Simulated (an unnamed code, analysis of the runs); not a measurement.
# Scatterers in a linear Cr chain

Which defect blocks the current most, and in which spin?

Main program and level: unnamed code; DFT PBE, plane waves, PAW; relaxation of a chain's period, in the first sound run; inputs show where later runs differ.

Report form: the programs' logs are mostly left out.

In doubt: warnings of the run leave room for a lower electronic state (steps 4, 5), so energies may not be the lowest and differences between runs may mislead.

## 1. The starting structure

The cell holds 1 atom: 1 Cr. Cell: a = 7.500 Å, b = 7.500 Å, c = 2.585 Å, α = 90.0°, β = 90.0°, γ = 90.0°. Vacuum lies along a and b. The structure's axis is c.

## 2. The relaxed wire

Band widths follow the bond lengths, so the chain is relaxed first. The atoms and the third cell vector are free; the box across stays fixed as vacuum. Moments are seeded so that a magnetic state can form if it lies lower. A Fermi-Dirac smearing is set since the result may be a metal. The pressure printed is a third of the stress's trace over the whole box, vacuum included; only the stress along the axis is relaxed.

input.yaml

```yaml
crystal:
  lattice:
    - [7.5, 0.0, 0.0]
    - [0.0, 7.5, 0.0]
    - [0.0, 0.0, 2.5854]
  atoms:
    - { symbol: Cr, position: [0.5, 0.5, 0.0], spin: 5.0 }
magnetization:
  spin_polarized: true
kpoints:
  mp_grid: { grid: [1, 1, 31] }
scf:
  occupations: { method: fermi_dirac, width: 0.05 }
hamiltonian:
  xc: pbe
relax:
  cell: { fix: [a, b, alpha, beta, gamma] }
  max_steps: 60
```

Command:

```console
$ dft run input.yaml --threads 4 --pin off --max-ram 8192MiB --backend cpu --events-out ev --progress --plain --runs-dir out
```

Elapsed: 5.5 s, on 4 threads of Intel Xeon Platinum 8488C (Sapphire Rapids), shared host; peak memory 0.49 GiB; 16 s of CPU time.

The steps of the relaxation:

```tsv
step	energy less that of the first step (eV)	largest force component (eV/Å)	pressure (GPa)	volume (Å³)
1	0.0000	0.0000	0.63	145.43
2	-0.0532	0.0000	0.18	150.93
3	-0.0667	0.0000	-0.06	154.82
4	-0.0676	0.0000	-0.13	156.20
5*	-0.0690	0.0000	-0.11	156.20
```

Relaxation steps marked * repeat the geometry before them on a plane-wave basis chosen anew for their cell, so energy and pressure can jump there.

```tsv
cell as run	before	after	change
c (Å)	2.585	2.777	+7.4 %
```

The relaxed structure:

```cif
data_structure
_symmetry_space_group_name_H-M 'P 1'
_symmetry_Int_Tables_number 1
_cell_length_a 7.5000
_cell_length_b 7.5000
_cell_length_c 2.7769
_cell_angle_alpha 90.000
_cell_angle_beta 90.000
_cell_angle_gamma 90.000
_cell_volume 156.20
loop_
_atom_site_label
_atom_site_type_symbol
_atom_site_fract_x
_atom_site_fract_y
_atom_site_fract_z
_atom_site_occupancy
Cr1 Cr 0.50000 0.50000 0.00000 1
```

This step gave:

```
energy at zero smearing    : -3374.3259 eV
total moment               : 5.081 μB
absolute moment            : 5.082 μB
cell length along the wire : 2.777 Å
```

Site moment by atom:

```tsv
atom	site moment (μB)
Cr1	4.18
```

The cell's length comes to 2.777 Å with an absolute moment of 5.08 μB a cell.

## 3. The wire at its relaxed period

This step: DFT PBE, plane waves, PAW; channels and complex bands of a perfect chain (unnamed code).

At the relaxed period the Bloch states of the perfect chain are found at each energy: those that move forward count the open channels, and those that decay describe how a disturbance dies away inside the wire itself. An energy step of 0.035 eV is under the 0.039 eV that the program asks for its thermal average at 300 K.

input.yaml, the sections that differ from step 2:

```yaml
crystal:
  lattice:
    - [7.5, 0.0, 0.0]
    - [0.0, 7.5, 0.0]
    - [0.0, 0.0, 2.7769400896]
  atoms:
    - { symbol: Cr, position: [0.5, 0.5, 0.0], spin: 4.18 }
kpoints:
  mp_grid: { grid: [1, 1, 29] }
output:
  transmission:
    e_range: [-2, 2]
    de: 0.035
    kmesh: [1, 1]
    reduced_basis: true
    leads: [[0, 0]]
# magnetization, scf, hamiltonian: as in step 2
# relax: removed
```

Wall time 13 s (4 threads); peak memory 0.53 GiB.

This step gave:

* energy at zero smearing: -3374.3289 eV
* total moment: 5.092 μB
* absolute moment: 5.093 μB
* channels at the energy nearest the Fermi level, spin up: 3
* channels at the energy nearest the Fermi level, spin down: 1
* conductance of the lead as this run defines it: 1.950 G₀
* band gap: 0 eV

Open channels of the lead against energy, zero at the Fermi level:

```tsv
energy (eV)	spin up	spin down
-2.000	1	0
-1.790	1	0
-1.615	1	0
-1.405	3	0
-1.195	4	1
-0.985	4	1
-0.810	6	1
-0.600	6	1
-0.390	4	1
-0.215	3	1
-0.005	3	1
0.205	1	1
0.415	1	1
0.590	1	1
0.800	1	1
1.010	1	1
1.185	1	1
1.395	1	1
1.605	3	1
1.815	2	4
```

Spin up; the slowest values at each energy, most degenerate partners merged, listed up to 1.5 1/Å. The Im kz of the slowest decaying states by energy, zero at the Fermi level:

```tsv
energy (eV)	decay 1 (Å⁻¹)	decay 2 (Å⁻¹)	decay 3 (Å⁻¹)	decay 4 (Å⁻¹)
-2.000	0.453	0.558	0.949	0.974
-1.790	0.333	0.470	0.882	0.905
-1.615	0.171	0.376	0.816	0.838
-1.405	0.198	0.718	0.739	1.14
-1.195	0.583	0.603	1.12	1.16
-0.985	0.353	0.377	1.10	1.13
-0.810	1.08	1.11	1.28	1.44
-0.600	1.06	1.08	1.25	1.42
-0.390	0.361	0.365	1.05	1.05
-0.215	0.104	0.554	0.557	1.03
-0.005	0.305	0.692	0.695	0.997
0.205	0.129	0.407	0.790	0.792
0.415	0.189	0.479	0.865	0.866
0.590	0.211	0.528	0.906	0.917
0.800	0.218	0.576	0.872	0.951
1.010	0.207	0.617	0.836	0.938
1.185	0.183	0.647	0.804	0.927
1.395	0.129	0.679	0.765	0.915
1.605	0.707	0.724	0.904	0.921
1.815	0.0338	0.680	0.733	0.884
```

Spin down; the slowest values at each energy, most degenerate partners merged, listed up to 1.5 1/Å. Im kz of the slowest decaying states against energy, zero at the Fermi level:

```tsv
energy (eV)	decay 1 (Å⁻¹)	decay 2 (Å⁻¹)	decay 3 (Å⁻¹)	decay 4 (Å⁻¹)
-2.000	0.374	0.995	1.15	1.26
-1.790	0.315	0.968	1.13	1.24
-1.615	0.255	0.944	1.10	1.22
-1.405	0.153	0.915	1.07	1.20
-1.195	0.885	1.04	1.17	1.17
-0.985	0.854	1.01	1.15	1.15
-0.810	0.827	0.986	1.12	1.13
-0.600	0.793	0.951	1.10	1.10
-0.390	0.757	0.914	1.07	1.08
-0.215	0.726	0.882	1.04	1.05
-0.005	0.686	0.840	1.01	1.03
0.205	0.643	0.794	0.980	0.998
0.415	0.597	0.744	0.946	0.969
0.590	0.554	0.698	0.916	0.944
0.800	0.498	0.636	0.878	0.913
1.010	0.432	0.565	0.836	0.881
1.185	0.367	0.493	0.799	0.853
1.395	0.264	0.386	0.750	0.819
1.605	0.0550	0.218	0.694	0.783
1.815	0.63	0.735	0.746	0.855
```

By hand: the program gives 2.6866 × 10^14 S/m² over the cell's cross-section of 56.25 Å² = 5.625 × 10^-19 m², so one cell conducts 1.511 × 10^-4 S. Divided by G0 = 2e²/h = 7.748 × 10^-5 S this is 1.95 G0, a resistance of 6.62 kΩ.

At the computed energy nearest the Fermi level there are 3 spin-up and 1 spin-down channels, and the thermal average gives 1.95 G₀.

## 4. Relaxing the junction, 12 atoms, defect one Cr replaced by Ti

This step: DFT PBE, plane waves, PAW; relaxation of a junction in a chain, ends held (unnamed code).

System of this step: linear Cr chain, one Cr replaced by Ti. The cell holds 12 atoms: 11 Cr and 1 Ti. Its edges and angles: a = 7.500 Å, b = 7.500 Å, c = 33.701 Å, α = 90.0°, β = 90.0°, γ = 90.0°. Regions: held atoms, 7 atoms (7 Cr); free atoms, 5 atoms (4 Cr and 1 Ti). Vacuum lies along a and b. The structure's axis is c.

5 atoms at the defect are free to relax, while 7 stay where the perfect chain has them, so that the ends still repeat as a lead.

input.yaml

```yaml
crystal:
  lattice:
    - [7.5, 0.0, 0.0]
    - [0.0, 7.5, 0.0]
    - [0.0, 0.0, 33.7012810746]
  atoms:
    - { symbol: Cr, position: [0.5, 0.5, 0.0], spin: 4.18 }
    - { symbol: Cr, position: [0.5, 0.5, 0.082398651], spin: 4.18 }
    - { symbol: Cr, position: [0.5, 0.5, 0.164797302], spin: 4.18 }
    - { symbol: Cr, position: [0.5, 0.5, 0.247195952], spin: 4.18 }
    - { symbol: Cr, position: [0.5, 0.5, 0.329594603], spin: 4.18 }
    - { symbol: Cr, position: [0.5, 0.5, 0.411993254], spin: 4.18 }
    - { symbol: Ti, position: [0.5, 0.5, 0.5], spin: 2.0 }
    - { symbol: Cr, position: [0.5, 0.5, 0.588006746], spin: 4.18 }
    - { symbol: Cr, position: [0.5, 0.5, 0.670405397], spin: 4.18 }
    - { symbol: Cr, position: [0.5, 0.5, 0.752804048], spin: 4.18 }
    - { symbol: Cr, position: [0.5, 0.5, 0.835202698], spin: 4.18 }
    - { symbol: Cr, position: [0.5, 0.5, 0.917601349], spin: 4.18 }
magnetization:
  spin_polarized: true
kpoints:
  mp_grid: { grid: [1, 1, 2] }
scf:
  occupations: { method: fermi_dirac, width: 0.05 }
hamiltonian:
  xc: pbe
relax:
  constraints: [{ sites: [0, 1, 2, 3, 9, 10, 11] }]
  f_tol: 0.03
  max_steps: 40
```

Wall time 49 s (4 threads); peak memory 4.2 GiB.

Relaxation path:

```tsv
step	energy less that of the first step (eV)	largest force component (eV/Å)
1	0.0000	0.4987
2	-0.0656	0.2411
3	-0.0815	0.0446
4	-0.0820	0.0002
```

The run keeps the 16 symmetry operations that it works with, so distortions that break them were not tested.

The atoms that moved most (Å):

```tsv
atom	dx	dy	dz	length
Cr8	0.000	0.000	-0.157	0.157
Cr6	0.000	0.000	0.157	0.157
Cr9	0.000	0.000	-0.081	0.081
Cr5	0.000	0.000	0.081	0.081
```

Numbers from this step:

```
energy at zero smearing : -39613.5672 eV
total moment            : 58.80 μB
absolute moment         : 58.80 μB
```

Site moment by atom:

```tsv
atom	site moment (μB)
Cr1	4.18
Cr2	4.19
Cr3	4.19
Cr4	4.21
Cr5	4.26
Cr6	4.17
Ti7	1.94
Cr8	4.17
Cr9	4.26
Cr10	4.21
Cr11	4.19
Cr12	4.19
```

The largest force component on a free atom ends at 0.000 eV/Å, under the limit of 0.03. Ti ends nearest to Cr at 2.81 Å and Cr at 2.81 Å; its sphere holds +1.94 μB.

## 5. The open system, 12 atoms, defect one Cr replaced by Ti

This step: DFT PBE, plane waves, PAW; transmission of a junction in a chain (unnamed code).

The cell is now read as a scatterer between two semi-infinite leads, named by two sites one period apart. The scattering states in its self-consistent potential are matched to the leads' states at each energy. One point across is taken, as for a wire in vacuum.

input.yaml

```yaml
crystal:
  lattice:
    - [7.5, 0.0, 0.0]
    - [0.0, 7.5, 0.0]
    - [0.0, 0.0, 33.7012810746]
  atoms:
    - { symbol: Cr, position: [0.5, 0.5, 0.0], spin: 4.18 }
    - { symbol: Cr, position: [0.5, 0.5, 0.082398651], spin: 4.18 }
    - { symbol: Cr, position: [0.5, 0.5, 0.164797302], spin: 4.18 }
    - { symbol: Cr, position: [0.5, 0.5, 0.247195952], spin: 4.18 }
    - { symbol: Cr, position: [0.5, 0.5, 0.3319904975], spin: 4.26 }
    - { symbol: Cr, position: [0.5, 0.5, 0.4166466081], spin: 4.17 }
    - { symbol: Ti, position: [0.5, 0.5, 0.5], spin: 1.94 }
    - { symbol: Cr, position: [0.5, 0.5, 0.5833533919], spin: 4.17 }
    - { symbol: Cr, position: [0.5, 0.5, 0.6680095025], spin: 4.26 }
    - { symbol: Cr, position: [0.5, 0.5, 0.752804048], spin: 4.18 }
    - { symbol: Cr, position: [0.5, 0.5, 0.835202698], spin: 4.18 }
    - { symbol: Cr, position: [0.5, 0.5, 0.917601349], spin: 4.18 }
magnetization:
  spin_polarized: true
kpoints:
  mp_grid: { grid: [1, 1, 4] }
scf:
  occupations: { method: fermi_dirac, width: 0.05 }
hamiltonian:
  xc: pbe
output:
  transmission:
    e_range: [-2, 2]
    de: 0.035
    kmesh: [1, 1]
    reduced_basis: true
    leads: [[11, 0]]
  dos: { projected: true, e_range: [-4, 3] }
  write_potential: true
  write_density: true
  volumetric_format: npy
  elf: true
```

Elapsed: 4.3 min, on 4 threads; peak memory 5.5 GiB.

This step gave:

| Item | Value |
| --- | --- |
| energy at zero smearing | -39613.5594 eV |
| total moment | 58.64 μB |
| absolute moment | 58.65 μB |
| transmission at the energy nearest the Fermi level, spin up | 1.298 |
| transmission at the energy nearest the Fermi level, spin down | 0.9991 |
| step of the lead's Hamiltonian | 10.7 meV |
| conductance of the junction | 1.112 G₀ |

The transmission by energy, zero at the Fermi level:

```tsv
energy (eV)	spin up	spin down
-2.00	0.901	0
-1.90	0.911	0
-1.79	0.923	0
-1.69	0.936	0
-1.58	0.948	0
-1.48	1.38	0
-1.37	2.93	0
-1.23	1.41	0.0743
-1.20	1.80	0.132
-1.12	1.26	0.317
-1.02	1.23	0.715
-0.92	1.30	0.948
-0.81	1.40	0.998
-0.70	1.49	0.999
-0.64	1.50	0.996
-0.60	1.50	0.995
-0.49	1.41	0.994
-0.39	1.33	0.994
-0.28	1.36	0.995
-0.18	1.25	0.997
-0.07	1.18	0.998
-0.01	1.30	0.999
0.07	0.941	1.000
0.17	0.950	1.000
0.28	0.956	1.000
0.38	0.960	1.000
0.48	0.963	0.999
0.59	0.966	0.999
0.69	0.968	0.999
0.80	0.970	0.999
0.91	0.971	0.998
1.01	0.971	0.997
1.11	0.969	0.980
1.22	0.965	0.982
1.36	0.954	0.999
1.47	0.937	1.000
1.57	0.931	1.000
1.68	1.49	1.01
1.71	1.51	1.02
1.78	1.13	1.40
1.89	1.12	2.27
1.99	1.31	3.07
```

The open channels of the lead by energy, zero at the Fermi level:

```tsv
energy (eV)	spin up	spin down
-2.000	1	0
-1.895	1	0
-1.790	1	0
-1.685	1	0
-1.615	1	0
-1.510	3	0
-1.405	3	0
-1.300	4	0
-1.195	4	1
-1.090	4	1
-0.985	4	1
-0.915	4	1
-0.810	6	1
-0.705	6	1
-0.600	6	1
-0.495	4	1
-0.390	4	1
-0.285	4	1
-0.215	3	1
-0.110	3	1
-0.005	3	1
0.100	1	1
0.205	1	1
0.310	1	1
0.415	1	1
0.485	1	1
0.590	1	1
0.695	1	1
0.800	1	1
0.905	1	1
1.010	1	1
1.115	1	1
1.185	1	1
1.290	1	1
1.395	1	1
1.500	1	1
1.605	3	2
1.710	3	4
1.815	2	4
1.885	2	4
```

Projected DOS an atom over height of the atomic layer and energy from the Fermi level. Layers: Cr Cr Cr Cr Cr Cr Ti Cr Cr Cr Cr Cr (hydrogen named only where alone); broadened by a Gaussian of 0.15 eV, since few k-points sample the long cell.

Ten even steps from '0' (0.00 states/eV) to '9' (7.11 states/eV), each cell a mean:
```
000000400000
000001610000
000001510000
000000300000
000001710000
111100300111
222320302322
444671417644
777792229777
666547174566
444428182444
333227272233
111013131011
000000000000
000000000000
000000000000
000000000000
000000000000
000000000000
000000000000
000000000000
000000000000
```
Columns: height of the atomic layer (Å) from 0 to 30.9; rows upwards: energy from the Fermi level (eV) from -3.98 to 1.47.

Spin density in the ca plane at fractional y = 0.500, with atoms of Cr and Ti within 0.2 Å of it.

Values in e/Å³, 11 rows by 16 columns, each cell a mean:
```
0.0 0.0 0.0 0.0 0.0 0.0 0.0 0.0 0.0 0.0 0.0 0.0 0.0 0.0 0.0 0.0
0.0 0.0 0.0 0.0 0.0 0.0 0.0 0.0 0.0 0.0 0.0 0.0 0.0 0.0 0.0 0.0
0.0 0.0 0.0 0.0 0.0 0.0 0.0 0.0 0.0 0.0 0.0 0.0 0.0 0.0 0.0 0.0
0.1 0.1 0.0 0.1 0.1 0.0 0.1 0.1 0.0 0.1 0.0 0.0 0.1 0.0 0.1 0.1
0.7 0.9 0.1 0.9 0.6 0.1 1.1 0.4 0.1 0.7 0.1 0.2 1.3 0.1 0.4 1.2
1.7 2.3 0.1 2.4 1.6 0.1 3.0 1.0 0.2 1.2 0.3 0.5 3.4 0.2 0.8 3.2
0.4 0.4 0.1 0.5 0.3 0.1 0.5 0.2 0.1 0.4 0.1 0.1 0.6 0.1 0.2 0.6
0.0 0.0 0.0 0.0 0.0 0.0 0.0 0.0 0.0 0.1 0.0 0.0 0.1 0.0 0.0 0.1
0.0 0.0 0.0 0.0 0.0 0.0 0.0 0.0 0.0 0.0 0.0 0.0 0.0 0.0 0.0 0.0
0.0 0.0 0.0 0.0 0.0 0.0 0.0 0.0 0.0 0.0 0.0 0.0 0.0 0.0 0.0 0.0
0.0 0.0 0.0 0.0 0.0 0.0 0.0 0.0 0.0 0.0 0.0 0.0 0.0 0.0 0.0 0.0
```
Columns run along c (16.0 Å, from fractional 0.22 to 0.70 of the cell), rows up along a (7.5 Å). Atoms in or near the plane, at fractional coordinates: Cr at (0.25, 0.50), Cr at (0.33, 0.50), Cr at (0.42, 0.50), Ti at (0.50, 0.50), Cr at (0.58, 0.50), Cr at (0.67, 0.50).

ELF in the ca plane at fractional y = 0.500, with atoms of Cr and Ti within 0.2 Å of it. It is the smooth field of the valence electrons, not physical close to the nuclei.

Ten even steps from '0' (0.01) to '9' (0.93), each cell a mean:
```
00000000000000000000000001110000000000000000
00000000001000000000000012321000000000000000
01111000011110000111100124542100111100001111
12222111122221111122211246653211222111112222
22332222223322222223333357764333332222222332
33223333322333332223344446764444332233333322
32222343222223432222345335642454222224432222
22332243224322431243235226851353234213422332
25774132258742322687324246663342478523325775
37997232389962324899524374056332699732327997
26996232379852323798424355365332599722326996
13553133236522431465235226862352255313323553
22222243222223432222245325742354222124422222
32222343322223432222345445653454322223432222
33333333333333332233344457764443333223333333
22222211222222212222222346764322222221222222
11111111112111111111111235653111111111111111
00110000011100000000000123431000000000000110
00000000000000000000000001210000000000000000
00000000000000000000000000100000000000000000
```
Columns run along c (16.0 Å, from fractional 0.22 to 0.70 of the cell), rows up along a (7.5 Å). Atoms in or near the plane, at fractional coordinates: Cr at (0.25, 0.50), Cr at (0.33, 0.50), Cr at (0.42, 0.50), Ti at (0.50, 0.50), Cr at (0.58, 0.50), Cr at (0.67, 0.50).

Valence density in the ca plane at fractional y = 0.500, with atoms of Cr and Ti within 0.2 Å of it. It is the smooth field of the valence electrons, not physical close to the nuclei.

Ten steps, logarithmic in the rise over the least value, from '0' (0 e/Å³) to '9' (19 e/Å³), each cell a mean:
```
00000000000000000000000000000000000000000000
00000000000000000000000000000000000000000000
00000000000000000000000000000000000000000000
00000000000000000000000000000000000000000000
00000000000000000000000000000000000000000000
00000000000000000000000000000000000000000000
00110000001100000111000001110000011000000110
12332100124321011343211113431111233210012332
25775211267742113677411146763112477521125775
37997211479962114899621258874212699741137997
36986211379852113798521257874212589731126896
14553111246531112465211125642111355411113553
01221000112110001121100012211000122100001221
00000000000000000000000000000000000000000000
00000000000000000000000000000000000000000000
00000000000000000000000000000000000000000000
00000000000000000000000000000000000000000000
00000000000000000000000000000000000000000000
00000000000000000000000000000000000000000000
00000000000000000000000000000000000000000000
```
Columns run along c (16.0 Å, from fractional 0.22 to 0.70 of the cell), rows up along a (7.5 Å). Atoms in or near the plane, at fractional coordinates: Cr at (0.25, 0.50), Cr at (0.33, 0.50), Cr at (0.42, 0.50), Ti at (0.50, 0.50), Cr at (0.58, 0.50), Cr at (0.67, 0.50).

By hand: the program gives 1.5317 × 10^14 S/m² over the cell's cross-section of 56.25 Å² = 5.625 × 10^-19 m², so one cell conducts 8.616 × 10^-5 S. Divided by G0 = 2e²/h = 7.748 × 10^-5 S this is 1.11 G0, a resistance of 11.6 kΩ.

The conductance is 1.11 G₀, with 3 spin-up and 1 spin-down channels open in the lead. The lead's Hamiltonian steps by 10.7 meV, which the program lets pass, though it counts in the error estimate.

## 6. Conductance and thermopower from T(E), 12 atoms

This step: Landauer integrals over the computed T(E), interpolated linearly between its energies (analysis of the runs above).

Conductance and thermopower are moments of T(E) over the thermal window; sliding the window along E stands for a gate that leaves T(E) rigid.

Numbers from this step:

```
conductance at 300 K, interpolated from T(E) : 1.105 G₀
thermopower at 300 K                         : 2.452 μV/K
Lorenz number over L0                        : 0.9331
spin polarisation of the transmission        : 12.84 %
```

T(E) held rigid; rough near sharp steps of T(E). Table of conductance at 300 K by shift of the leads' level:

```tsv
shift of the leads' level (eV)	conductance at 300 K (G₀)
-1.65	0.471
-1.55	0.527
-1.40	0.982
-1.30	0.802
-1.20	0.817
-1.10	0.846
-0.95	1.08
-0.85	1.17
-0.75	1.22
-0.65	1.25
-0.50	1.21
-0.40	1.17
-0.30	1.15
-0.15	1.07
-0.05	1.09
0.05	1.05
0.15	0.978
0.30	0.978
0.40	0.980
0.50	0.982
0.65	0.983
0.75	0.984
0.85	0.985
0.95	0.984
1.10	0.965
1.20	0.939
1.30	0.976
1.40	0.974
1.55	1.00
1.65	1.20
```

T(E) held rigid; rough near sharp steps of T(E). The thermopower at 300 K by shift of the leads' level:

```tsv
shift of the leads' level (eV)	thermopower at 300 K (μV/K)
-1.65	-2.57
-1.55	-20.6
-1.40	-20.5
-1.30	22.4
-1.20	-6.57
-1.10	-8.61
-0.95	-8.66
-0.85	-4.39
-0.75	-2.25
-0.65	-0.175
-0.50	2.60
-0.40	1.71
-0.30	2.76
-0.15	6.12
-0.05	-5.38
0.05	8.53
0.15	1.14
0.30	-0.142
0.40	-0.123
0.50	-0.105
0.65	-0.0763
0.75	-0.0486
0.85	-0.00489
0.95	0.127
1.10	3.00
1.20	-2.62
1.30	-0.708
1.40	0.375
1.55	-8.90
1.65	-9.60
```

The two levels move by half the bias each and T(E) is held rigid. Table of current from the zero-bias T(E) by bias:

```tsv
bias (V)	current from the zero-bias T(E) (μA)
0.000	0
0.100	8.46
0.200	16.5
0.300	24.3
0.400	32.3
0.500	40.4
0.600	48.6
0.700	56.9
0.800	65.2
0.900	73.5
1.000	81.9
1.100	90.5
1.200	99.1
1.300	108
1.400	116
1.500	125
1.600	133
1.700	142
1.800	150
1.900	158
2.000	166
```

By hand, Mott's formula: S = −(π²k²T/3e) d ln T/dE, and π²k²T/3e = 7.33 μV/K × eV at 300 K. The computed T is 2.18 at -0.075 eV and 1.94 at +0.065 eV (both spins added), so d ln T/dE ≈ -0.835 per eV and S ≈ 6.12 μV/K, against 2.45 from the integrals.

The thermopower is 2.45 μV/K. The Lorenz ratio is 0.93, where the Wiedemann-Franz law gives 1. Moving the level by up to 0.1 eV either way gives -5.4 to 8.5 μV/K.

[end of part 1 of 3]

[Logs are printed without paths, hosts, clocks, repeated set-up lines and the standing remarks that a program may print on its own settings, such as how far it seeks lower states.]

[Hosts, paths, dates, database ids (printed as entryN), source tags and the programs' standing remarks are cut or masked in the printed files.]
